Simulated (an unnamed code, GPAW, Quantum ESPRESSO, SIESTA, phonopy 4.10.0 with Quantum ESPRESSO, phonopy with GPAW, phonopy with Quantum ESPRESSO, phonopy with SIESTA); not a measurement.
# RbSrBr3 (Pm-3m): zone-centre modes from displaced atoms

Aim: the zone-centre modes of RbSrBr3 (Pm-3m) from the forces on displaced atoms, in more than one program.

Main program and level: Quantum ESPRESSO 7.5; DFT PBEsol, plane waves, GBRV ultrasoft pseudopotentials (first level).

The structure was built from a prototype and need not be the compound's stable phase.

## (1) Set-up

It takes space group Pm-3m (No. 221, cubic). Conventional cell: a = 6.092 Å, b = 6.092 Å, c = 6.092 Å, α = 90.00°, β = 90.00°, γ = 90.00°. Nearest to Rb lie 12 Br at 4.31 Å. Nearest to Sr lie 6 Br at 3.05 Å. Nearest to Br lie 2 Sr at 3.05 Å and 4 Rb at 4.31 Å. Farther neighbours and most contacts between anions are not listed.

## (2) A first look

A cheap run with smearing and empty bands tells whether the crystal has a gap, which sets the smearing width and the k meshes later on.

This step: DFT PBEsol, scalar-relativistic, plane waves, PAW; PAW set soft_1 (unnamed code).

Input file input.yaml:

```yaml
crystal:
  lattice:
    - [6.0916, 0.0, 0.0]
    - [0.0, 6.0916, 0.0]
    - [0.0, 0.0, 6.0916]
  atoms:
    - { symbol: Rb, position: [0.0, 0.0, 0.0] }
    - { symbol: Sr, position: [0.5, 0.5, 0.5] }
    - { symbol: Br, position: [0.5, 0.5, 0.0] }
    - { symbol: Br, position: [0.5, 0.0, 0.5] }
    - { symbol: Br, position: [0.0, 0.5, 0.5] }
kpoints:
  mp_grid: { grid: [4, 4, 4] }
hamiltonian:
  xc: pbesol
  pseudopotentials: { kind: paw, paw: { folder: soft_1 }, xc_functional: pbe }
scf:
  occupations: { method: gaussian, width: 0.1 }
output:
  forces: true
  stress: true
  eigenvalues: true
```

The run is started by

```bash
dft run input.yaml --threads 4 --pin off --max-ram 9216MiB --backend cpu --events-out ev --progress --plain --runs-dir out
```

Numbers of over 12 decimals in the logs are rounded to 6 here.

The log of the run:

```text
Engine: dft, aarch64-unknown-linux-gnu
Pseudopotentials: kind: paw
Pseudopotential: Rb, paw, valence charge 9, recommended cutoff 420 eV (normal), soft_1/Rb.paw
Pseudopotential: Sr, paw, valence charge 10, recommended cutoff 420 eV (normal), soft_1/Sr.paw
Pseudopotential: Br, paw, valence charge 7, recommended cutoff 420 eV (normal), soft_1/Br.paw
Functional definition: PBEsol
  exchange = pbesol_x
  correlation = pbesol_c
Crystal: 5 atoms, lattice volume = 226.045 Å³
Basis set: ecut = 420 eV, 4385 PW (Γ), exchange–correlation on 90×90×90 points (8 copies of the dense FFT grid, shifted against one another)
Bands: 25, of which v1, the nominal top of the filled ones, is band 20 counted from 1 (19 counted from 0)
Symmetry: 48 space group operations
Space group: Pm-3m (ITA 221), of the structure as read, at distance tolerance 6.1e-5 Å
k-points: 10 of 64
[...]
Σ components = -14928.209640   (vs F -14928.209640, Δ=0.00e0)
--- Forces (eV/Å), atoms counted from 1 ---
  atom   1  Rb    -0.00000000     0.00000000    -0.00000000
  atom   2  Sr    -0.00000000    -0.00000000     0.00000000
  atom   3  Br     0.00000000    -0.00000000    -0.00000000
  atom   4  Br    -0.00000000    -0.00000000     0.00000000
  atom   5  Br     0.00000000     0.00000000    -0.00000000
  max |Σ_I F_I| component: 4.73e-30 eV/Å
--- Stress (GPa, compression-positive) ---
       -1.535269       0.000000       0.000000
        0.000000      -1.535269       0.000000
        0.000000       0.000000      -1.535269
  P = ⅓ Tr σ = -1.5353 GPa (-15.353 kbar)
--- Band table (eV; the first three rows and the last of 10) ---
  k-point 0: bands = [... 16 lower, 0.2749, 0.4309, 0.4309, 0.4309, 4.3974, 5.8125, 5.8125, 5.8125]
  k-point 1: bands = [... 16 lower, 0.1766, 0.2282, 0.3857, 0.3857, 4.9467, 5.8944, 6.2643, 6.2643]
  k-point 2: bands = [... 16 lower, 0.0306, 0.1831, 0.3650, 0.3650, 5.9892, 5.9902, 6.0637, 6.8918]
  k-point 9: bands = [... 16 lower, -0.5582, 0.6782, 0.6782, 0.6782, 5.9718, 6.8240, 6.8240, 6.8240]
[key lines of the parts left out:]
SCF converged after 8 iterations
Free energy (F): -14928.209640 eV
Fermi energy:    2.539877 eV
```

It took 1.2 s on 4 threads of Arm Neoverse V2, shared host; peak memory 0.5 GiB.

Worked out from the results:

```
pressure          : -1.535 GPa
gap on the k-mesh : 3.719 eV
volume per atom   : 45.21 Å³
```

A gap of 3.7 eV opens on this mesh, so the crystal is taken as an insulator; the start stands at -1.5 GPa.

## (3) The level's own cell, Quantum ESPRESSO PBEsol

A level has its own equilibrium cell, which is sought here; levels that aren't relaxed below take the first one's cell. Plane waves with GBRV ultrasoft potentials: the basis doesn't move with the atoms and converges with the cutoff.

This step: DFT PBEsol, plane waves, GBRV ultrasoft pseudopotentials (Quantum ESPRESSO 7.5).

Input file relax.py:

```python
import os
import numpy as np
from ase.io import read, write
from ase.calculators.espresso import Espresso, EspressoProfile
from ase.constraints import FixSymmetry
from ase.optimize import BFGS
from ase.filters import FrechetCellFilter

def calculator(label):
    return Espresso(profile=EspressoProfile(command='mpirun -n 4 pw.x -nk 4', pseudo_dir=os.path.abspath('pseudo')), directory=label,
                    pseudopotentials={'Rb': 'Rb.upf', 'Sr': 'Sr.upf', 'Br': 'Br.upf'}, kpts=(4, 4, 4),
                    input_data=dict(ecutwfc=54.0, ecutrho=324.0, occupations='smearing', smearing='gaussian', degauss=0.002, conv_thr=1e-10,
                                    mixing_beta=0.7, electron_maxstep=200, tprnfor=True, tstress=True, disk_io='none'))

atoms = read('POSCAR')
atoms.set_constraint(FixSymmetry(atoms, symprec=1e-3))
atoms.calc = calculator('relax')
opt = BFGS(FrechetCellFilter(atoms), trajectory='relax.traj')
if not opt.run(fmax=0.002, steps=80):
    raise RuntimeError('relaxation not converged')
print('cell', atoms.cell.cellpar().round(4), 'volume per atom', round(atoms.get_volume() / len(atoms), 4))
```

Input file POSCAR:

```
Rb Sr Br
 1.0000000000000000
     6.0915999999999997    0.0000000000000000    0.0000000000000000
     0.0000000000000000    6.0915999999999997    0.0000000000000000
     0.0000000000000000    0.0000000000000000    6.0915999999999997
 Rb  Sr  Br 
   1   1   3
Direct
  0.0000000000000000  0.0000000000000000  0.0000000000000000
  0.5000000000000000  0.5000000000000000  0.5000000000000000
  0.5000000000000000  0.5000000000000000  0.0000000000000000
  0.5000000000000000  0.0000000000000000  0.5000000000000000
  0.0000000000000000  0.5000000000000000  0.5000000000000000
```

The run is started by

```bash
python relax.py
```

The log of the run:

```text
[clock times left out]
Step          Energy          fmax
BFGS:    0    -3339.042981        0.433021
BFGS:    1    -3339.050918        0.419631
BFGS:    2    -3339.158709        0.076978
BFGS:    3    -3339.161607        0.010720
BFGS:    4    -3339.161661        0.000299
cell [ 5.8836  5.8836  5.8836 90.     90.     90.    ] volume per atom 40.7353
```

Relaxation path:

```tsv
step	energy less that of the first step (eV)	volume (Å³)
1	0.0000	226.04
2	-0.0079	225.21
3	-0.1157	200.48
4	-0.1186	204.13
5	-0.1187	203.68
```

```tsv
conventional cell, symmetrised	before	after	change
a (Å)	6.092	5.884	-3.4 %
b (Å)	6.092	5.884	-3.4 %
c (Å)	6.092	5.884	-3.4 %
volume (Å³/atom)	45.21	40.74	-9.9 %
```

The relaxed structure:

```xyz
5
Lattice="5.8836 0.0000 0.0000 0.0000 5.8836 0.0000 0.0000 0.0000 5.8836" Properties=species:S:1:pos:R:3 pbc="T T T"
Rb    0.0000    0.0000    0.0000
Sr    2.9418    2.9418    2.9418
Br    2.9418    2.9418    0.0000
Br    2.9418    0.0000    2.9418
Br    0.0000    2.9418    2.9418
```

Worked out from the results:

| Quantity | Value |
| --- | --- |
| volume per atom | 40.74 Å³ |

The cutoff is raised for this step, since the stress converges more slowly than the forces and a low one would shrink the cell.

## (4) Displaced cells, Quantum ESPRESSO PBEsol (own cell)

At the zone centre all cells move alike, so single atoms of the unit cell are moved, by 0.03 Å along the few directions that symmetry leaves unlike.

Input file forces.py:

```python
import os
import numpy as np
from ase.io import read, write
from ase.calculators.espresso import Espresso, EspressoProfile
from glob import glob

def calculator(label):
    return Espresso(profile=EspressoProfile(command='mpirun -n 4 pw.x -nk 4', pseudo_dir=os.path.abspath('pseudo')), directory=label,
                    pseudopotentials={'Rb': 'Rb.upf', 'Sr': 'Sr.upf', 'Br': 'Br.upf'}, kpts=(4, 4, 4),
                    input_data=dict(ecutwfc=40.0, ecutrho=240.0, occupations='smearing', smearing='gaussian', degauss=0.002, conv_thr=1e-10,
                                    mixing_beta=0.7, electron_maxstep=200, tprnfor=True, tstress=False, disk_io='none'))

forces = []
for name in sorted(glob('POSCAR-*')):
    atoms = read(name, format='vasp')
    atoms.calc = calculator(name.replace('POSCAR', 'disp'))
    forces.append(atoms.get_forces())
    print(name, 'energy', round(atoms.get_potential_energy(), 6), 'eV  largest force', round(float(abs(forces[-1]).max()), 5), 'eV/A', flush=True)
np.save('forces.npy', np.array(forces))
```

Input file POSCAR:

```
Rb Sr Br
 1.0000000000000000
     5.8836497000000003    0.0000000000000000    0.0000000000000000
     0.0000000000000000    5.8836497000000003    0.0000000000000000
     0.0000000000000000    0.0000000000000000    5.8836497000000003
 Rb  Sr  Br 
   1   1   3
Direct
  0.0000000000000000  0.0000000000000000  0.0000000000000000
  0.5000000000000000  0.5000000000000000  0.5000000000000000
  0.5000000000000000  0.5000000000000000  0.0000000000000000
  0.5000000000000000  0.0000000000000000  0.5000000000000000
  0.0000000000000000  0.5000000000000000  0.5000000000000000
```

Input file displace.py:

```python
import phonopy
from phonopy.interface.calculator import read_crystal_structure, write_supercells_with_displacements

cell, info = read_crystal_structure('POSCAR', interface_mode='vasp')
ph = phonopy.Phonopy(cell, supercell_matrix=[1, 1, 1], primitive_matrix='P')
ph.generate_displacements(distance=0.03)
write_supercells_with_displacements('vasp', ph.supercell, ph.supercells_with_displacements)
ph.save('phonopy_disp.yaml')
print(len(ph.supercells_with_displacements), 'displaced supercells of', len(ph.supercell), 'atoms')
```

The run is started by

```bash
python displace.py
python forces.py
```

The log of the run:

```text
POSCAR-001 energy -3339.158143 eV  largest force 0.00674 eV/A
POSCAR-002 energy -3339.155997 eV  largest force 0.13746 eV/A
POSCAR-003 energy -3339.156794 eV  largest force 0.11825 eV/A
```

The largest force components lie between 0.0067 and 0.14 eV/Å. The forces are taken at 40 Ry, well under the cutoff of the relaxation, so they carry a larger basis error.

## (5) Force constants by phonopy, Quantum ESPRESSO PBEsol (own cell)

Forces over shifts give the constants, symmetry fills in the rest, and the drift of the forces is removed so that the acoustic modes vanish at Γ.

Input file phonons.py:

```python
import numpy as np
import phonopy

ph = phonopy.load('phonopy_disp.yaml', produce_fc=False, is_nac=False)
f = np.load('forces.npy')
ph.forces = f - f.mean(axis=1, keepdims=True)
ph.produce_force_constants()
ph.symmetrize_force_constants()
ph.run_qpoints([[0, 0, 0]])
print('THz', np.round(ph.qpoints.frequencies[0], 3))
ph.set_irreps([0, 0, 0], degeneracy_tolerance=0.05)
ph.show_irreps()
```

The run is started by

```bash
python phonons.py
```

The log of the run:

```text
THz [-1.068 -1.068 -1.068 -0.451 -0.451 -0.451 -0.    -0.     0.     1.528
  1.528  1.528  5.343  5.343  5.343]

-------------------------------
  Irreducible representations
-------------------------------
q-point: [0. 0. 0.]
Point group: m-3m
Point group at q-point: m-3m

Original rotation matrices:

     1         2         3         4         5         6
 --------  --------  --------  --------  --------  --------
  1  0  0  -1  0  0   0 -1  0   0  1  0  -1  0  0   1  0  0
  0  1  0   0 -1  0   1  0  0  -1  0  0   0 -1  0   0  1  0
  0  0  1   0  0 -1   0  0  1   0  0 -1   0  0  1   0  0 -1

     7         8         9        10        11        12
 --------  --------  --------  --------  --------  --------
  0  1  0   0 -1  0   1  0  0  -1  0  0   0 -1  0   0  1  0
 -1  0  0   1  0  0   0 -1  0   0  1  0  -1  0  0   1  0  0
  0  0  1   0  0 -1   0  0 -1   0  0  1   0  0 -1   0  0  1

    13        14        15        16        17        18
 --------  --------  --------  --------  --------  --------
 -1  0  0   1  0  0   0  1  0   0 -1  0   0  0  1   0  0 -1
  0  1  0   0 -1  0   1  0  0  -1  0  0   1  0  0  -1  0  0
  0  0 -1   0  0  1   0  0 -1   0  0  1   0  1  0   0 -1  0

    19        20        21        22        23        24
 --------  --------  --------  --------  --------  --------
  0  0  1   0  0 -1   0  0  1   0  0 -1   0  0  1   0  0 -1
  0 -1  0   0  1  0  -1  0  0   1  0  0   0  1  0   0 -1  0
  1  0  0  -1  0  0   0 -1  0   0  1  0  -1  0  0   1  0  0

    25        26        27        28        29        30
 --------  --------  --------  --------  --------  --------
  0  0 -1   0  0  1   0  0 -1   0  0  1   0  0 -1   0  0  1
  1  0  0  -1  0  0   0 -1  0   0  1  0  -1  0  0   1  0  0
  0 -1  0   0  1  0  -1  0  0   1  0  0   0  1  0   0 -1  0

    31        32        33        34        35        36
 --------  --------  --------  --------  --------  --------
  0  0 -1   0  0  1   0  1  0   0 -1  0   1  0  0  -1  0  0
[...]
37        38        39        40        41        42
 --------  --------  --------  --------  --------  --------
[...]
43        44        45        46        47        48
 --------  --------  --------  --------  --------  --------
[...]
Transformation matrix:

 1.000  0.000  0.000
 0.000  1.000  0.000
 0.000  0.000  1.000

Rotation matrices after transformation matrix:

     E         i        C4        S4       C4^2       sgh
 --------  --------  --------  --------  --------  --------
[...]
C4        S4       C4^2       sgh       C2        sgd
 --------  --------  --------  --------  --------  --------
[...]
C4^2       sgh       C2        sgd       C3        S6
 --------  --------  --------  --------  --------  --------
[...]
C2        sgd       C3        S6        C4        S4
 --------  --------  --------  --------  --------  --------
[...]
C3        S6        C2        sgd       C3        S6
 --------  --------  --------  --------  --------  --------
[...]
C4        S4        C3        S6        C4        S4
 --------  --------  --------  --------  --------  --------
[...]
0  1  0   0 -1  0   0  0  1   0  0 -1   0  0  1   0  0 -1
  1  0  0  -1  0  0   1  0  0  -1  0  0   0 -1  0   0  1  0

    C3        S6        C2        sgd       C3        S6
 --------  --------  --------  --------  --------  --------
  0 -1  0   0  1  0  -1  0  0   1  0  0   0 -1  0   0  1  0
  0  0  1   0  0 -1   0  0  1   0  0 -1   0  0 -1   0  0  1
 -1  0  0   1  0  0   0  1  0   0 -1  0   1  0  0  -1  0  0

    C2        sgd       C3        S6        C4        S4
 --------  --------  --------  --------  --------  --------
 -1  0  0   1  0  0   0  1  0   0 -1  0   1  0  0  -1  0  0
  0  0 -1   0  0  1   0  0 -1   0  0  1   0  0 -1   0  0  1
  0 -1  0   0  1  0  -1  0  0   1  0  0   0  1  0   0 -1  0

Character table:

  1 (  -1.068): T1u
    ( 3,   0.0) ( 3, 180.0) ( 1,   0.0) ( 1, 180.0) ( 1, 180.0) ( 1,   0.0)
    ( 1,   0.0) ( 1, 180.0) ( 1, 180.0) ( 1,   0.0) ( 1, 180.0) ( 1,   0.0)
    ( 1, 180.0) ( 1,   0.0) ( 1, 180.0) ( 1,   0.0) ( 0,   0.0) ( 0,   0.0)
    ( 1, 180.0) ( 1,   0.0) ( 0,   0.0) ( 0,   0.0) ( 1,   0.0) ( 1, 180.0)
    ( 0,   0.0) ( 0,   0.0) ( 1, 180.0) ( 1,   0.0) ( 0,   0.0) ( 0,   0.0)
    ( 1,   0.0) ( 1, 180.0) ( 0,   0.0) ( 0,   0.0) ( 1,   0.0) ( 1, 180.0)
    ( 0,   0.0) ( 0,   0.0) ( 1, 180.0) ( 1,   0.0) ( 0,   0.0) ( 0,   0.0)
    ( 1, 180.0) ( 1,   0.0) ( 0,   0.0) ( 0,   0.0) ( 1,   0.0) ( 1, 180.0)

  4 (  -0.451): T2u
    ( 3,   0.0) ( 3, 180.0) ( 1, 180.0) ( 1,   0.0) ( 1, 180.0) ( 1,   0.0)
    ( 1, 180.0) ( 1,   0.0) ( 1, 180.0) ( 1,   0.0) ( 1,   0.0) ( 1, 180.0)
    ( 1, 180.0) ( 1,   0.0) ( 1,   0.0) ( 1, 180.0) ( 0,   0.0) ( 0,   0.0)
    ( 1,   0.0) ( 1, 180.0) ( 0,   0.0) ( 0,   0.0) ( 1, 180.0) ( 1,   0.0)
    ( 0,   0.0) ( 0,   0.0) ( 1,   0.0) ( 1, 180.0) ( 0,   0.0) ( 0,   0.0)
    ( 1, 180.0) ( 1,   0.0) ( 0,   0.0) ( 0,   0.0) ( 1, 180.0) ( 1,   0.0)
    ( 0,   0.0) ( 0,   0.0) ( 1,   0.0) ( 1, 180.0) ( 0,   0.0) ( 0,   0.0)
    ( 1,   0.0) ( 1, 180.0) ( 0,   0.0) ( 0,   0.0) ( 1, 180.0) ( 1,   0.0)

  7 (  -0.000): T1u
[...]
10 (   1.528): T1u
[...]
13 (   5.343): T1u
    ( 3,   0.0) ( 3, 180.0) ( 1,   0.0) ( 1, 180.0) ( 1, 180.0) ( 1,   0.0)
    ( 1,   0.0) ( 1, 180.0) ( 1, 180.0) ( 1,   0.0) ( 1, 180.0) ( 1,   0.0)
    ( 1, 180.0) ( 1,   0.0) ( 1, 180.0) ( 1,   0.0) ( 0,   0.0) ( 0,   0.0)
    ( 1, 180.0) ( 1,   0.0) ( 0,   0.0) ( 0,   0.0) ( 1,   0.0) ( 1, 180.0)
    ( 0,   0.0) ( 0,   0.0) ( 1, 180.0) ( 1,   0.0) ( 0,   0.0) ( 0,   0.0)
    ( 1,   0.0) ( 1, 180.0) ( 0,   0.0) ( 0,   0.0) ( 1,   0.0) ( 1, 180.0)
    ( 0,   0.0) ( 0,   0.0) ( 1, 180.0) ( 1,   0.0) ( 0,   0.0) ( 0,   0.0)
    ( 1, 180.0) ( 1,   0.0) ( 0,   0.0) ( 0,   0.0) ( 1,   0.0) ( 1, 180.0)
```

Numbers from this step:

| Quantity | Value |
| --- | --- |
| highest optical zone-centre mode (no LO-TO term) | 178.2 cm⁻¹ |
| lowest optical zone-centre mode | -35.63 cm⁻¹ |

No LO-TO term; unit eigenvectors of the mass-weighted matrix. The modes at Γ (shares of kinetic energy by element, %) (negative means imaginary):

```tsv
mode	frequency (cm⁻¹)	symmetry	Rb %	Sr %	Br %
1	-35.6	T1u	69	0	31
2	-35.6	T1u	69	0	31
3	-35.6	T1u	69	0	31
4	-15.0	T2u	0	0	100
5	-15.0	T2u	0	0	100
6	-15.0	T2u	0	0	100
7	0.0	T1u	21	21	58
8	0.0	T1u	21	21	58
9	0.0	T1u	21	21	58
10	51.0	T1u	10	37	53
11	51.0	T1u	10	37	53
12	51.0	T1u	10	37	53
13	178.2	T1u	0	42	58
14	178.2	T1u	0	42	58
15	178.2	T1u	0	42	58
```

Displacements in mode 1 (-35.6 cm⁻¹), the largest set to 1:
```
Rb1  1.00  0.00  0.00
Sr2 -0.03  0.00  0.00
Br3 -0.49  0.00  0.00
Br4 -0.49  0.00  0.00
Br5 -0.07  0.00  0.00
```

Displacements in mode 4 (-15.0 cm⁻¹), the largest set to 1:
```
Rb1  0.00  0.00  0.00
Sr2  0.00  0.00  0.00
Br3  1.00  0.00  0.00
Br4 -1.00  0.00  0.29
Br5  0.00  0.00 -0.29
```

The lowest optical mode at Γ is imaginary, 36i cm⁻¹.

## (6) The level's own cell, SIESTA PBEsol SZP

A level has its own equilibrium cell, which is sought here; levels that aren't relaxed below take the first one's cell. Strictly confined atomic orbitals (SZP) keep the basis small; forces then carry an error of the basis and a ripple from the real-space grid.

This step: DFT PBEsol, numerical atomic orbitals (SZP), PseudoDojo norm-conserving pseudopotentials converted to PSML (SIESTA 5.4.2).

Input file relax.py:

```python
import os
import numpy as np
from ase.io import read, write
from ase.units import Rydberg
from ase.calculators.siesta import Siesta
from ase.calculators.siesta.parameters import Species
from ase.constraints import FixSymmetry
from ase.optimize import BFGS
from ase.filters import FrechetCellFilter

def calculator(label):
    return Siesta(label='siesta', directory=label, command='mpirun -n 4 siesta < PREFIX.fdf > PREFIX.out', xc='PBEsol', basis_set='SZP',
                  energy_shift=0.002 * Rydberg, mesh_cutoff=800 * Rydberg, spin='non-polarized', pseudo_path=os.path.abspath('pseudo'), symlink_pseudos=True,
                  species=[Species(symbol=e, basis_set='SZP', pseudopotential=e + '.psml') for e in ['Rb', 'Sr', 'Br']],
                  fdf_arguments={'kgrid.MonkhorstPack': ['4 0 0 0.0', '0 4 0 0.0', '0 0 4 0.0'], 'SCF.DM.Tolerance': 1e-6, 'MaxSCFIterations': 200, 'SCF.MustConverge': True,
                                 'ElectronicTemperature': '0.01 eV', 'SCF.Mixer.Weight': 0.2, 'SCF.Mixer.History': 8, 'Diag.ParallelOverK': True,
                                 'Grid.CellSampling': ['0.5 0.5 0.0', '0.5 0.0 0.5', '0.0 0.5 0.5']})

atoms = read('POSCAR')
atoms.set_constraint(FixSymmetry(atoms, symprec=1e-3))
atoms.calc = calculator('relax')
opt = BFGS(FrechetCellFilter(atoms), trajectory='relax.traj')
if not opt.run(fmax=0.002, steps=80):
    raise RuntimeError('relaxation not converged')
print('cell', atoms.cell.cellpar().round(4), 'volume per atom', round(atoms.get_volume() / len(atoms), 4))
```

POSCAR is that of step 4.

The run is started by

```bash
python relax.py
```

The log of the run:

```text
[clock times left out]
Step          Energy          fmax
BFGS:    0    -2956.010550        0.591480
BFGS:    1    -2956.025117        0.559482
BFGS:    2    -2956.158759        0.063351
BFGS:    3    -2956.160678        0.006090
BFGS:    4    -2956.160689        0.000054
cell [ 6.0957  6.0957  6.0957 90.     90.     90.    ] volume per atom 45.301
```

Step by step:

```tsv
step	energy less that of the first step (eV)	volume (Å³)
1	0.0000	203.68
2	-0.0146	204.71
3	-0.1482	223.69
4	-0.1501	226.23
5	-0.1501	226.51
```

```tsv
conventional cell, symmetrised	before	after	change
a (Å)	5.884	6.096	+3.6 %
b (Å)	5.884	6.096	+3.6 %
c (Å)	5.884	6.096	+3.6 %
volume (Å³/atom)	40.74	45.30	+11.2 %
```

The relaxed structure:

```
Rb Sr Br
1.0
     6.09573    0.00000    0.00000
     0.00000    6.09573    0.00000
     0.00000    0.00000    6.09573
Rb Sr Br
1 1 3
Direct
  0.00000 0.00000 0.00000
  0.50000 0.50000 0.50000
  0.50000 0.50000 0.00000
  0.50000 0.00000 0.50000
  0.00000 0.50000 0.50000
```

Numbers from this step:

```yaml
volume_per_atom: 45.30 Å³
```

Its volume is 11.2 % above that of the first level, more than one functional should allow: the basis or the potentials of one of the two are at fault.

[end of part 1 of 2]

[Host names and launcher messages were left out of these logs when they were recorded.]

[Logs are printed without paths, hosts, clocks, repeated set-up lines and the standing remarks that a program may print on its own settings, such as how far it seeks lower states.]

[Hosts, paths, dates, database ids (printed as entryN), source tags and the programs' standing remarks are cut or masked in the printed files.]
